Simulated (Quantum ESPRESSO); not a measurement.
# 1T-PtSe2, 1 layer: a series in biaxial strain, part 2 of 7

Aim: how the results for 1T-PtSe2, 1 layer change with biaxial strain.

Quantum ESPRESSO 7.5; plane-wave DFT, PBE, GBRV ultrasoft pseudopotentials.

So far. Step 2 (Relaxing cell and ions of the reference):  The last row is no step: it is a fresh SCF in the final cell with a new plane-wave basis, +0 meV from the row before.

## (3) Relaxation with pw.x, -4 %

m0.relax.in

```
&control
  prefix = 'm0.relax'
  outdir = './out'
  pseudo_dir = './pseudo'
  nstep = 40
  forc_conv_thr = 0.0003
  calculation = 'relax'
  tstress = .true.
/
&system
  ibrav = 0
  nat = 3
  ntyp = 2
  ecutwfc = 50
  ecutrho = 250
  occupations = 'smearing'
  smearing = 'fd'
  degauss = 0.002
/
&electrons
  conv_thr = 1e-09
  mixing_beta = 0.4
  electron_maxstep = 120
  mixing_mode = 'plain'
/
&ions
/
ATOMIC_SPECIES
  Se  78.9710  se_pbe_v1.uspp.F.UPF
  Pt  195.0840  pt_pbe_v1.4.uspp.F.UPF
CELL_PARAMETERS angstrom
  3.59572344384000 0.00000000000000 0.00000000000000
  -1.79786172192000 3.11398784736000 0.00000000000000
  0.00000000000000 0.00000000000000 17.26771779500000
ATOMIC_POSITIONS crystal
  Se  0.666666666700 0.333333333300 0.424236160700
  Pt  0.000000000000 0.000000000000 0.500000000000
  Se  0.333333333300 0.666666666700 0.575763839300
K_POINTS automatic
  12 12 1 0 0 0
```

Started as:

```
$ OMP_NUM_THREADS=1 mpirun -n 4 pw.x -nk 4 -in m0.relax.in > m0.relax.out
```

The program printed:

```text
[banner, memory and clock lines left out]
Program PWSCF v.7.5 starts
[citation notice left out]

[...]
Message from routine setup:
[...]
bravais-lattice index     =            0
     lattice parameter (alat)  =       6.7949  a.u.
     unit-cell volume          =    1304.7723 (a.u.)^3
     number of atoms/cell      =            3
     number of atomic types    =            2
     number of electrons       =        28.00
     number of Kohn-Sham states=           18
     kinetic-energy cutoff     =      50.0000  Ry
     charge density cutoff     =     250.0000  Ry
     scf convergence threshold =      1.0E-09
     mixing beta               =       0.4000
     number of iterations used =            8  plain     mixing
     energy convergence thresh.=      1.0E-04
     force convergence thresh. =      3.0E-04
     Exchange-correlation=  SLA  PW   PBX  PBC
                           (   1   4   3   4   0   0   0)
     nstep                     =           40

[...]
PseudoPot. # 1 for Se read from file:
     ./pseudo/se_pbe_v1.uspp.F.UPF
     Pseudo is Ultrasoft + core correction, Zval =  6.0
     Generated by new atomic code, or converted to UPF format
     Using radial grid of  877 points,  6 beta functions with:
                l(1) =   0
                l(2) =   0
                l(3) =   1
                l(4) =   1
                l(5) =   2
                l(6) =   2
     Q(r) pseudized with  8 coefficients,  rinner =    1.300   1.300   1.300
                                                       1.300   1.300

     PseudoPot. # 2 for Pt read from file:
     ./pseudo/pt_pbe_v1.4.uspp.F.UPF
     Pseudo is Ultrasoft + core correction, Zval = 16.0
     Generated by new atomic code, or converted to UPF format
     Using radial grid of  985 points,  6 beta functions with:
                l(1) =   0
                l(2) =   0
                l(3) =   1
                l(4) =   1
                l(5) =   2
                l(6) =   2
     Q(r) pseudized with  8 coefficients,  rinner =    1.300   1.300   1.300
                                                       1.300   1.300

     atomic species   valence    mass     pseudopotential
     Se                6.00    78.97100     Se( 1.00)
     Pt               16.00   195.08400     Pt( 1.00)

     12 Sym. Ops., with inversion, found

[...]
number of k points=    19  Fermi-Dirac smearing, width (Ry)=  0.0020
[...]
Dense  grid:    87021 G-vectors     FFT dimensions: (  36,  36, 180)

     Smooth grid:    62463 G-vectors     FFT dimensions: (  32,  32, 150)

     Initial potential from superposition of free atoms

     starting charge      27.4998, renormalised to      28.0000

     negative rho (up, down):  1.863E-01 0.000E+00
     Starting wfcs are   20 randomized atomic wfcs

     per-process dynamical memory:    68.7 Mb

     Self-consistent Calculation

     iteration #  1     ecut=    50.00 Ry     beta= 0.40
     Davidson diagonalization with overlap
     ethr =  1.00E-02,  avg # of iterations =  5.1

     negative rho (up, down):  1.745E-01 0.000E+00

     total energy              =    -297.30377177 Ry
     estimated scf accuracy    <       1.83555600 Ry

     iteration #  2     ecut=    50.00 Ry     beta= 0.40
[...]
negative rho (up, down):  1.758E-01 0.000E+00

[...]
total energy              =    -297.80685941 Ry
     estimated scf accuracy    <       1.15254691 Ry

     iteration #  3     ecut=    50.00 Ry     beta= 0.40
[...]
negative rho (up, down):  1.737E-01 0.000E+00

[...]
total energy              =    -297.96933072 Ry
     estimated scf accuracy    <       0.01448021 Ry

     iteration #  4     ecut=    50.00 Ry     beta= 0.40
[...]
negative rho (up, down):  1.727E-01 0.000E+00

[...]
total energy              =    -297.97126495 Ry
     estimated scf accuracy    <       0.00391012 Ry

     iteration #  5     ecut=    50.00 Ry     beta= 0.40
[...]
negative rho (up, down):  1.727E-01 0.000E+00

[...]
total energy              =    -297.97171748 Ry
     estimated scf accuracy    <       0.00055345 Ry

     iteration #  6     ecut=    50.00 Ry     beta= 0.40
[...]
negative rho (up, down):  1.728E-01 0.000E+00

[...]
total energy              =    -297.97187499 Ry
     estimated scf accuracy    <       0.00011128 Ry

     iteration #  7     ecut=    50.00 Ry     beta= 0.40
[...]
negative rho (up, down):  1.728E-01 0.000E+00

[...]
total energy              =    -297.97191643 Ry
     estimated scf accuracy    <       0.00000337 Ry

     iteration #  8     ecut=    50.00 Ry     beta= 0.40
[...]
negative rho (up, down):  1.728E-01 0.000E+00

[...]
total energy              =    -297.97191859 Ry
     estimated scf accuracy    <       0.00000012 Ry

     iteration #  9     ecut=    50.00 Ry     beta= 0.40
[...]
negative rho (up, down):  1.728E-01 0.000E+00

[...]
total energy              =    -297.97191870 Ry
     estimated scf accuracy    <       0.00000004 Ry

     iteration # 10     ecut=    50.00 Ry     beta= 0.40
[...]
negative rho (up, down):  1.728E-01 0.000E+00

[...]
total energy              =    -297.97191872 Ry
     estimated scf accuracy    <          2.4E-09 Ry

     iteration # 11     ecut=    50.00 Ry     beta= 0.40
[...]
negative rho (up, down):  1.728E-01 0.000E+00

[...]
End of self-consistent calculation

          k = 0.0000 0.0000 0.0000 (  7855 PWs)   bands (ev):

   -53.6263 -53.6263 -53.6050 -15.2403 -13.1872  -6.2999  -6.2083  -6.2083
    -3.8555  -3.8555  -2.0285  -1.4650  -0.5519  -0.5519   2.6763   2.6763
     3.9291   4.4755

          k = 0.0000 0.0962 0.0000 (  7827 PWs)   bands (ev):

   -53.6275 -53.6266 -53.6048 -15.1525 -13.1921  -6.2388  -6.2077  -6.1577
    -3.9682  -3.9136  -2.2630  -1.3143  -0.6476  -0.5449   2.0892   2.5358
     4.1278   4.6199

[...]
the Fermi energy is     0.1387 ev

!    total energy              =    -297.97191873 Ry
     estimated scf accuracy    <          1.5E-10 Ry
     smearing contrib. (-TS)   =      -0.00000000 Ry
     internal energy E=F+TS    =    -297.97191873 Ry

     The total energy is F=E-TS. E is the sum of the following terms:
     one-electron contribution =    -912.55342229 Ry
     hartree contribution      =     460.48038168 Ry
     xc contribution           =    -116.43073879 Ry
     ewald contribution        =     270.53186067 Ry

     convergence has been achieved in  11 iterations

     negative rho (up, down):  1.728E-01 0.000E+00

     Forces acting on atoms (cartesian axes, Ry/au):

     atom    1 type  1   force =     0.00000000    0.00000000   -0.04468598
     atom    2 type  2   force =     0.00000000   -0.00000000    0.00000000
     atom    3 type  1   force =     0.00000000    0.00000000    0.04468598

     Total force =     0.063196     Total SCF correction =     0.000020

     Computing stress (Cartesian axis) and pressure

     negative rho (up, down):  1.728E-01 0.000E+00
          total   stress  (Ry/bohr**3)                   (kbar)     P=       38.07
   0.00030398   0.00000000  -0.00000000           44.72        0.00       -0.00
   0.00000000   0.00030398  -0.00000000            0.00       44.72       -0.00
   0.00000000   0.00000000   0.00016833            0.00        0.00       24.76

     BFGS Geometry Optimization
     Energy error            =      4.0E-03 Ry
     Gradient error          =      4.5E-02 Ry/Bohr

     number of scf cycles    =   1
     number of bfgs steps    =   0

     energy             new  =    -297.9719187349 Ry

     new trust radius        =       0.0446859791 bohr
     new conv_thr            =       0.0000000010 Ry

ATOMIC_POSITIONS (crystal)
Se               0.6666666667        0.3333333333        0.4228667382
Pt               0.0000000000       -0.0000000000        0.5000000000
Se               0.3333333333        0.6666666667        0.5771332618

[...]
NEW-OLD atomic charge density approx. for the potential

     negative rho (up, down):  1.729E-01 0.000E+00

     per-process dynamical memory:    74.1 Mb

[...]
!    total energy              =    -297.97533196 Ry
[...]
Total force =     0.044953     Total SCF correction =     0.000050
[...]
number of bfgs steps    =   1
[...]
energy             new  =    -297.9753319564 Ry
[...]
new trust radius        =       0.0491545770 bohr
[...]
!    total energy              =    -297.97778505 Ry
[...]
Total force =     0.025778     Total SCF correction =     0.000025
[...]
number of bfgs steps    =   2
[...]
energy             new  =    -297.9777850453 Ry
[...]
new trust radius        =       0.0660786820 bohr
[...]
!    total energy              =    -297.97904593 Ry
[...]
Total force =     0.001494     Total SCF correction =     0.000016
[...]
number of bfgs steps    =   3
[...]
energy             new  =    -297.9790459284 Ry
[...]
new trust radius        =       0.0040661226 bohr
[...]
Self-consistent Calculation

     iteration #  1     ecut=    50.00 Ry     beta= 0.40
     Davidson diagonalization with overlap
     ethr =  1.00E-06,  avg # of iterations =  2.0

     Threshold (ethr) on eigenvalues was too large:
     Diagonalizing with lowered threshold

     Davidson diagonalization with overlap
     ethr =  3.78E-09,  avg # of iterations =  5.5

     negative rho (up, down):  1.731E-01 0.000E+00

     total energy              =    -297.97905029 Ry
     estimated scf accuracy    <       0.00000060 Ry

[...]
iteration #  6     ecut=    50.00 Ry     beta= 0.40
[...]
negative rho (up, down):  1.731E-01 0.000E+00

[...]
End of self-consistent calculation

          k = 0.0000 0.0000 0.0000 (  7855 PWs)   bands (ev):

   -53.4648 -53.4109 -53.4109 -14.8257 -13.1810  -6.1153  -5.6546  -5.6546
    -3.5774  -3.5774  -2.1741  -1.5818  -0.4127  -0.4127   2.4310   2.4310
     3.8229   4.5557

          k = 0.0000 0.0962 0.0000 (  7827 PWs)   bands (ev):

   -53.4646 -53.4121 -53.4112 -14.7431 -13.1733  -6.0280  -5.6986  -5.6116
    -3.6875  -3.6288  -2.3580  -1.4414  -0.5596  -0.4059   1.8965   2.3105
     4.0422   4.6645

[...]
the Fermi energy is     0.1728 ev

!    total energy              =    -297.97905039 Ry
     estimated scf accuracy    <          3.5E-11 Ry
     smearing contrib. (-TS)   =      -0.00000000 Ry
     internal energy E=F+TS    =    -297.97905039 Ry

     The total energy is F=E-TS. E is the sum of the following terms:
     one-electron contribution =    -894.53279998 Ry
     hartree contribution      =     451.60715542 Ry
     xc contribution           =    -116.30519754 Ry
     ewald contribution        =     261.25179171 Ry

     convergence has been achieved in   6 iterations

     negative rho (up, down):  1.731E-01 0.000E+00

     Forces acting on atoms (cartesian axes, Ry/au):

     atom    1 type  1   force =     0.00000000    0.00000000   -0.00003923
     atom    2 type  2   force =     0.00000000   -0.00000000    0.00000000
     atom    3 type  1   force =     0.00000000    0.00000000    0.00003923

     Total force =     0.000055     Total SCF correction =     0.000009
     SCF correction compared to forces is large: reduce conv_thr to get better values

     Computing stress (Cartesian axis) and pressure

     negative rho (up, down):  1.731E-01 0.000E+00
          total   stress  (Ry/bohr**3)                   (kbar)     P=       15.50
   0.00015841  -0.00000000  -0.00000000           23.30       -0.00       -0.00
  -0.00000000   0.00015841  -0.00000000           -0.00       23.30       -0.00
   0.00000000   0.00000000  -0.00000078            0.00        0.00       -0.11

     Energy error            =      4.5E-06 Ry
     Gradient error          =      3.9E-05 Ry/Bohr

     bfgs converged in   5 scf cycles and   4 bfgs steps
     (criteria: energy <  1.0E-04 Ry, force <  3.0E-04 Ry/Bohr)

     End of BFGS Geometry Optimization

     Final energy             =    -297.9790503857 Ry

     File ./out/m0.relax.bfgs deleted, as requested
Begin final coordinates

ATOMIC_POSITIONS (crystal)
Se               0.6666666667        0.3333333333        0.4192107534
Pt               0.0000000000        0.0000000000        0.5000000000
Se               0.3333333333        0.6666666667        0.5807892466
End final coordinates

[...]
```

Wall time 75 s (4 MPI ranks of Arm Neoverse V1, shared host); peak memory 0.63 GiB.

The steps of the relaxation:

```tsv
step	energy less that of the first step (eV)	largest force (eV/Å)
1	0.0000	1.1489
2	-0.0464	0.8173
3	-0.0798	0.4687
4	-0.0970	0.0272
5	-0.0970	0.0010
```

The atoms that moved most (Å):

```tsv
atom	dx	dy	dz	length
Se3	0.000	0.000	0.087	0.087
Se1	0.000	0.000	-0.087	0.087
```

The relaxed structure:

```cif
data_structure
_symmetry_space_group_name_H-M 'P 1'
_symmetry_Int_Tables_number 1
_cell_length_a 3.5957
_cell_length_b 3.5957
_cell_length_c 17.2677
_cell_angle_alpha 90.000
_cell_angle_beta 90.000
_cell_angle_gamma 120.000
_cell_volume 193.35
loop_
_atom_site_label
_atom_site_type_symbol
_atom_site_fract_x
_atom_site_fract_y
_atom_site_fract_z
_atom_site_occupancy
Se1 Se 0.66667 0.33333 0.41921 1
Pt2 Pt 0.00000 0.00000 0.50000 1
Se3 Se 0.33333 0.66667 0.58079 1
```

The relaxation lowers the energy by 32 meV an atom.

Read from the output:

| Item | Value |
| --- | --- |
| free energy | -4054.2115 eV |
| Fermi energy | 0.1728 eV |

## (4) Self-consistent run, -4 %

The self-consistent run of this member.

m0.scf.in

```
&control
  prefix = 'm0.scf'
  outdir = './out'
  pseudo_dir = './pseudo'
  calculation = 'scf'
  tprnfor = .true.
/
&system
  ibrav = 0
  nat = 3
  ntyp = 2
  ecutwfc = 40
  ecutrho = 200
  occupations = 'smearing'
  smearing = 'fd'
  degauss = 0.002
  nbnd = 18
/
&electrons
  conv_thr = 1e-09
  mixing_beta = 0.4
  electron_maxstep = 120
  mixing_mode = 'plain'
/
ATOMIC_SPECIES
  Se  78.9710  se_pbe_v1.uspp.F.UPF
  Pt  195.0840  pt_pbe_v1.4.uspp.F.UPF
CELL_PARAMETERS angstrom
  3.59572344384000 0.00000000000000 0.00000000000000
  -1.79786172192000 3.11398784736000 0.00000000000000
  0.00000000000000 0.00000000000000 17.26771779500000
ATOMIC_POSITIONS crystal
  Se  0.666666666700 0.333333333300 0.419210753400
  Pt  0.000000000000 0.000000000000 0.500000000000
  Se  0.333333333300 0.666666666700 0.580789246600
K_POINTS automatic
  12 12 1 0 0 0
```

Started as:

```
$ OMP_NUM_THREADS=1 mpirun -n 4 pw.x -nk 4 -in m0.scf.in > m0.scf.out
```

The program printed:

```text
[banner, memory and clock lines left out]
Program PWSCF v.7.5 starts
[citation notice left out]

[...]
Message from routine setup:
[...]
bravais-lattice index     =            0
     lattice parameter (alat)  =       6.7949  a.u.
     unit-cell volume          =    1304.7723 (a.u.)^3
     number of atoms/cell      =            3
     number of atomic types    =            2
     number of electrons       =        28.00
     number of Kohn-Sham states=           18
     kinetic-energy cutoff     =      40.0000  Ry
     charge density cutoff     =     200.0000  Ry
     scf convergence threshold =      1.0E-09
     mixing beta               =       0.4000
     number of iterations used =            8  plain     mixing
     Exchange-correlation=  SLA  PW   PBX  PBC
                           (   1   4   3   4   0   0   0)

[...]
PseudoPot. # 1 for Se read from file:
     ./pseudo/se_pbe_v1.uspp.F.UPF
     Pseudo is Ultrasoft + core correction, Zval =  6.0
     Generated by new atomic code, or converted to UPF format
     Using radial grid of  877 points,  6 beta functions with:
                l(1) =   0
                l(2) =   0
                l(3) =   1
                l(4) =   1
                l(5) =   2
                l(6) =   2
     Q(r) pseudized with  8 coefficients,  rinner =    1.300   1.300   1.300
                                                       1.300   1.300

     PseudoPot. # 2 for Pt read from file:
     ./pseudo/pt_pbe_v1.4.uspp.F.UPF
     Pseudo is Ultrasoft + core correction, Zval = 16.0
     Generated by new atomic code, or converted to UPF format
     Using radial grid of  985 points,  6 beta functions with:
                l(1) =   0
                l(2) =   0
                l(3) =   1
                l(4) =   1
                l(5) =   2
                l(6) =   2
     Q(r) pseudized with  8 coefficients,  rinner =    1.300   1.300   1.300
                                                       1.300   1.300

     atomic species   valence    mass     pseudopotential
     Se                6.00    78.97100     Se( 1.00)
     Pt               16.00   195.08400     Pt( 1.00)

     12 Sym. Ops., with inversion, found

[...]
number of k points=    19  Fermi-Dirac smearing, width (Ry)=  0.0020
[...]
Dense  grid:    62463 G-vectors     FFT dimensions: (  32,  32, 150)

     Smooth grid:    44657 G-vectors     FFT dimensions: (  27,  27, 135)

     Initial potential from superposition of free atoms

     starting charge      27.4998, renormalised to      28.0000

     negative rho (up, down):  1.810E-01 0.000E+00
     Starting wfcs are   20 randomized atomic wfcs

     per-process dynamical memory:    50.2 Mb

     Self-consistent Calculation

     iteration #  1     ecut=    40.00 Ry     beta= 0.40
     Davidson diagonalization with overlap
     ethr =  1.00E-02,  avg # of iterations =  5.1

     negative rho (up, down):  1.710E-01 0.000E+00

     total energy              =    -297.28636899 Ry
     estimated scf accuracy    <       1.87514869 Ry

     iteration #  2     ecut=    40.00 Ry     beta= 0.40
[...]
negative rho (up, down):  1.730E-01 0.000E+00

[...]
total energy              =    -297.78115146 Ry
     estimated scf accuracy    <       1.41281955 Ry

     iteration #  3     ecut=    40.00 Ry     beta= 0.40
[...]
negative rho (up, down):  1.718E-01 0.000E+00

[...]
total energy              =    -297.97470985 Ry
     estimated scf accuracy    <       0.01514711 Ry

     iteration #  4     ecut=    40.00 Ry     beta= 0.40
[...]
negative rho (up, down):  1.714E-01 0.000E+00

[...]
total energy              =    -297.97678773 Ry
     estimated scf accuracy    <       0.00419275 Ry

     iteration #  5     ecut=    40.00 Ry     beta= 0.40
[...]
negative rho (up, down):  1.715E-01 0.000E+00

[...]
total energy              =    -297.97725035 Ry
     estimated scf accuracy    <       0.00066844 Ry

     iteration #  6     ecut=    40.00 Ry     beta= 0.40
[...]
negative rho (up, down):  1.715E-01 0.000E+00

[...]
total energy              =    -297.97742992 Ry
     estimated scf accuracy    <       0.00016254 Ry

     iteration #  7     ecut=    40.00 Ry     beta= 0.40
[...]
negative rho (up, down):  1.716E-01 0.000E+00

[...]
total energy              =    -297.97746579 Ry
     estimated scf accuracy    <       0.00000405 Ry

     iteration #  8     ecut=    40.00 Ry     beta= 0.40
[...]
negative rho (up, down):  1.716E-01 0.000E+00

[...]
total energy              =    -297.97748000 Ry
     estimated scf accuracy    <       0.00000050 Ry

     iteration #  9     ecut=    40.00 Ry     beta= 0.40
[...]
negative rho (up, down):  1.716E-01 0.000E+00

[...]
total energy              =    -297.97748013 Ry
     estimated scf accuracy    <          9.7E-09 Ry

     iteration # 10     ecut=    40.00 Ry     beta= 0.40
[...]
negative rho (up, down):  1.716E-01 0.000E+00

[...]
total energy              =    -297.97748016 Ry
     estimated scf accuracy    <          1.4E-09 Ry

     iteration # 11     ecut=    40.00 Ry     beta= 0.40
[...]
negative rho (up, down):  1.716E-01 0.000E+00

[...]
End of self-consistent calculation

          k = 0.0000 0.0000 0.0000 (  5549 PWs)   bands (ev):

   -53.4668 -53.4128 -53.4128 -14.8256 -13.1808  -6.1153  -5.6553  -5.6553
    -3.5781  -3.5781  -2.1741  -1.5817  -0.4125  -0.4125   2.4311   2.4311
     3.8257   4.5593

          k = 0.0000 0.0962 0.0000 (  5536 PWs)   bands (ev):

   -53.4666 -53.4140 -53.4131 -14.7430 -13.1732  -6.0280  -5.6991  -5.6122
    -3.6881  -3.6294  -2.3579  -1.4413  -0.5595  -0.4057   1.8965   2.3107
     4.0456   4.6683

[...]
the Fermi energy is     0.1733 ev

!    total energy              =    -297.97748016 Ry
     estimated scf accuracy    <          5.6E-10 Ry
     smearing contrib. (-TS)   =      -0.00000000 Ry
     internal energy E=F+TS    =    -297.97748016 Ry

     The total energy is F=E-TS. E is the sum of the following terms:
     one-electron contribution =    -894.52532419 Ry
     hartree contribution      =     451.60340863 Ry
     xc contribution           =    -116.30735638 Ry
     ewald contribution        =     261.25179178 Ry

     convergence has been achieved in  11 iterations

     negative rho (up, down):  1.716E-01 0.000E+00

     Forces acting on atoms (cartesian axes, Ry/au):

     atom    1 type  1   force =     0.00000000    0.00000000   -0.00017279
     atom    2 type  2   force =     0.00000000   -0.00000000    0.00000000
     atom    3 type  1   force =     0.00000000    0.00000000    0.00017279

     Total force =     0.000244     Total SCF correction =     0.000052
     SCF correction compared to forces is large: reduce conv_thr to get better values

[...]
```

Elapsed: 16 s, on 4 MPI ranks; peak memory 0.46 GiB.

Read from the output:

```
free energy                          : -4054.1902 eV
Fermi energy                         : 0.1733 eV
valence top, on the run's zero       : -0.4057 eV
conduction bottom, on the run's zero : 0.7205 eV
gap by band count                    : 1.126 eV
```

(Part 2 of 7 ends here.)

[Logs are printed without paths, hosts, clocks, repeated set-up lines and the standing remarks that a program may print on its own settings, such as how far it seeks lower states.]

[Hosts, paths, dates, database ids (printed as entryN), source tags and the programs' standing remarks are cut or masked in the printed files.]

[Maps of the electrostatic potential energy from the unnamed code leave out the sawtooth potential of an applied field or a dipole correction, so their vacuum need not be flat; planar profiles and work functions include it.]
